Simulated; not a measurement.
# One crystal, many levels of theory: SnS2/SnS2 (1T multilayer), part 2 of 2

What gap does each level of theory give for SnS2/SnS2 (1T multilayer), and in what time?

Density functionals, hybrids and G0W0, plane waves, PAW. Known limits of the many-body steps: finite bands, screening cutoff and k mesh; no spin-orbit coupling in G0W0; screening cutoff under 40 eV in some runs.

So far. Step 3 (PBE+SOC on the 6×6×1 mesh): Over mesh and listed points the gap is 1.520 eV, from k = (0.150, 0.000, 0.000) to k = (0.500, 0.000, 0.000). The least direct gap found is 1.737 eV, at k = (0.500, 0.000, 0.000). PBE+SOC against PBE: 1.520 − 1.519 = +0.001 eV, with the same mesh, set of files (read in its fully relativistic form for the spin-orbit run) and cutoff, and both edges at the same k points.

### Step 5. G0W0@PBE, 6×6×1 mesh, 631 empty bands, screening to 70 eV, PAW set soft_1 files

G0W0 replaces the xc potential by a self-energy built once from the orbitals of the start. Levels are corrected in the window of bands that the input names, at points of the mesh.

This step: G0W0 on PBE, plane waves, PAW; PAW set soft_1.

Contents of input.yaml:

```yaml
crystal:
  lattice:
    - [3.6694479733, 0.0, 0.0]
    - [-1.8347239866, 3.1778351627, 0.0]
    - [0.0, 0.0, 40.7]
  atoms:
    - { symbol: Sn, position: [0.0, 0.0, 0.4286956786] }
    - { symbol: S, position: [0.3333333333, 0.6666666667, 0.4650319667] }
    - { symbol: S, position: [0.6666666667, 0.3333333333, 0.3923029132] }
    - { symbol: Sn, position: [0.0, 0.0, 0.5713043214] }
    - { symbol: S, position: [0.3333333333, 0.6666666667, 0.6076970868] }
    - { symbol: S, position: [0.6666666667, 0.3333333333, 0.5349680333] }
  periodic: [true, true, false]
kpoints:
  mp_grid: { grid: [6, 6, 1] }
hamiltonian:
  xc: pbe
  pseudopotentials: { kind: paw, paw: { folder: soft_1 } }
scf:
  occupations: { method: fixed }
  convergence: { dr2_threshold: 1.0e-10 }
gw:
  n_empty_bands: 631
  ecut_chi: 70.0
  qp_bands: [v2, c2]
  qp_kpoints: band_edges
  screening: { model: contour_deformation }
```

On the command line:

```
> dft run input.yaml --threads 3 --pin off --max-ram 92160MiB --backend cuda --events-out ev --progress --plain --runs-dir out --devices 1 --max-vram 13GiB
```

Numbers of over 12 decimals in the logs are rounded to 6 here.

Output:

```text
GPUs: using 1 of 1 available (devices: 1).
[...]
GPU FFT provider: cuFFT
GPU libraries: cuBLAS 13.8.2, cuFFT 12.4.0, cuSOLVER 12.3.4
Crystal: 6 atoms, lattice volume = 474.599 Å³
Basis set: ecut = 420 eV, 9221 PW (Γ)
Bands: 32, of which v1, the nominal top of the filled ones, is band 26 counted from 1 (25 counted from 0)
Symmetry: 12 space group operations
[...]
k-points: 7 of 36
[...]
1    28     -3.7450   -11.8740    -3.4016   -16.0297  0.7504    -2.9764    -2.9909  root
[...]
6    25     -7.1411   -17.9407     2.2625   -15.1893  0.7230    -7.6367    -7.6299  root
     6    26     -7.1411   -17.9407     2.2625   -15.1893  0.7230    -7.6367    -7.6299  root
     6    27     -4.4157   -10.8551    -3.2036   -14.7455  0.7557    -3.7193    -3.7289  root
     6    28     -3.8542   -11.4887    -3.4941   -15.7577  0.7402    -3.0618    -3.0793  root
[key lines of the parts left out:]
SCF converged after 14 iterations
Free energy (F): -15659.033239 eV
Fermi energy:    -6.739415 eV
```

Run time: 62 s. Hardware: 1 × NVIDIA H100 80GB HBM3 (shared by 6 runs) with 3 threads of AMD EPYC 7R13 (Zen 3), shared host; peak memory 2.4 GiB.

Numbers from this step:

```
bands summed                                    : 657
plane waves in the screening matrix             : 673
G0W0 gap over the corrected points              : 2.530 eV
k of the valence top                            : 0, 0.1667, 0
k of the conduction bottom                      : 0, -0.5, 0
starting gap on the mesh                        : 1.520 eV
Z at the valence top                            : 0.7320
Z at the conduction bottom                      : 0.7653
least direct G0W0 gap over the corrected points : 2.775 eV
```

Over all 7 irreducible mesh points the G0W0 gap is 2.530 eV, from k = (0.000, 0.167, 0.000) to k = (0.000, -0.500, 0.000). The PBE gap of this run on the mesh is 1.520 eV. The two states that bound the G0W0 gap lie that far apart at the start, so the correction of the gap is 2.530 − 1.520 = +1.010 eV.

### Step 6. All levels together

Each gap is the least one over the points named; times are wall times on shared hosts, not benchmarks. A G0W0 time includes the run's own self-consistent start. Runs with listed points see these and the mesh alone, so an edge that moves elsewhere is missed. Rows marked * are further runs, not shown as steps, whose inputs differ from the G0W0 step on the same start in the columns given; solver thresholds can differ too. Symmetry makes (0.500, 0.000, 0.000) and (0.000, -0.500, 0.000) one point.

```csv
level,mesh,"files, cutoff","bands summed, screening",points,gap (eV),valence top,conduction bottom,least direct gap (eV),time
PBE,6×6×1,"soft_1 PAW, 420 eV",-,mesh and path,1.519,"(0.150, 0.000, 0.000)","(0.500, 0.000, 0.000)",1.734,9 s
PBE+SOC,6×6×1,"soft_1 PAW, 420 eV",-,mesh and listed points,1.520,"(0.150, 0.000, 0.000)","(0.500, 0.000, 0.000)",1.737,13 s
HSE06,6×6×1,"soft_1 PAW, 420 eV",-,mesh and listed points,2.335,"(0.150, 0.000, 0.000)","(0.500, 0.000, 0.000)",2.575,33 s
G0W0@PBE*,6×6×1,"soft_1 PAW, 420 eV","278, 38 eV",all 7 irreducible mesh points,2.535,"(0.000, 0.167, 0.000)","(0.000, -0.500, 0.000)",2.795,39 s
G0W0@PBE,6×6×1,"soft_1 PAW, 420 eV","657, 70 eV",all 7 irreducible mesh points,2.530,"(0.000, 0.167, 0.000)","(0.000, -0.500, 0.000)",2.775,62 s
```

### Step 7. Summary of results

```yaml
pbe_over_mesh_and_path: 1.519 eV
pbe_soc_over_mesh_and_listed_points: 1.520 eV
hse06_over_mesh_and_listed_points: 2.335 eV
g0w0_pbe_657_bands_6x6x1_over_all_7_irreducible_mesh_points: 2.530 eV
known_limits: finite bands, screening cutoff and k mesh; no spin-orbit coupling in G0W0; screening cutoff under 40 eV in some runs
```

The rows run from 1.519 eV (PBE) to 2.535 eV (G0W0@PBE (278 bands, 6×6×1)). They differ in bands and screening cutoff of G0W0 and the points over which the gap was sought as well as in level, so only pairs that share these are like for like. PBE+SOC against PBE: 1.520 − 1.519 = +0.001 eV, with the same mesh, set of files (read in its fully relativistic form for the spin-orbit run) and cutoff, and both edges at the same k points. The spin-orbit run sees mesh and listed points alone, so its gap is an upper bound: the coupling can move an edge off these points, and the change over the zone, its sign included where it is small, is not known. HSE06 against PBE: 2.335 − 1.519 = +0.816 eV, with the same mesh, files and cutoff, and both edges at the same k points. G0W0@PBE (657 bands, 6×6×1) moves the gap of its own start on the mesh by 2.530 − 1.520 = +1.010 eV, between the same two levels. Over mesh and path, PBE puts the valence top at k = (0.150, 0.000, 0.000), which is no corrected point. The start's gap on the mesh of the G0W0 run, 1.520 eV, is no wider than the 1.519 eV found there, so it is not shown that this mesh misses an edge. Levels at other points were not corrected, so a lower G0W0 gap elsewhere in the zone is not ruled out. What spin-orbit coupling does to the G0W0 levels was not computed, so no sum with the G0W0 gap is formed. For G0W0@PBE: from 278 bands and 38 eV to 657 bands and 70 eV the gap moves by 2.530 − 2.535 = −0.005 eV; bands and screening cutoff rise together, so their parts are not told apart. Two runs can't test a law of convergence, so the limit is not known. The G0W0 runs are scalar-relativistic. No pair of G0W0 runs that differ in the mesh alone is shown (6×6×1 is a supercell whose nearest images lie 22 Å apart), so the error from the mesh is not known here. G0W0 is shown with one set of atomic data (soft_1 PAW), so the error from the files is not known here. A screening cutoff under 40 eV is crude: G0W0@PBE with 278 bands at 38 eV.

[Paths, hosts, dates, memory and timing lines, banners, echoed tables and standing remarks are left out of the program output.]

[Logs are printed without paths, hosts, clocks, repeated set-up lines and the standing remarks that a program may print on its own settings, such as how far it seeks lower states.]

[Runs of the session that timed out or met a known fault of the program may be left out.]

[Cells called generated may have been cut or substituted from an entry of the Crystallography Open Database or the Materials Project.]

[Hosts, paths, dates, database ids (printed as entryN), source tags and the programs' standing remarks are cut or masked in the printed files.]
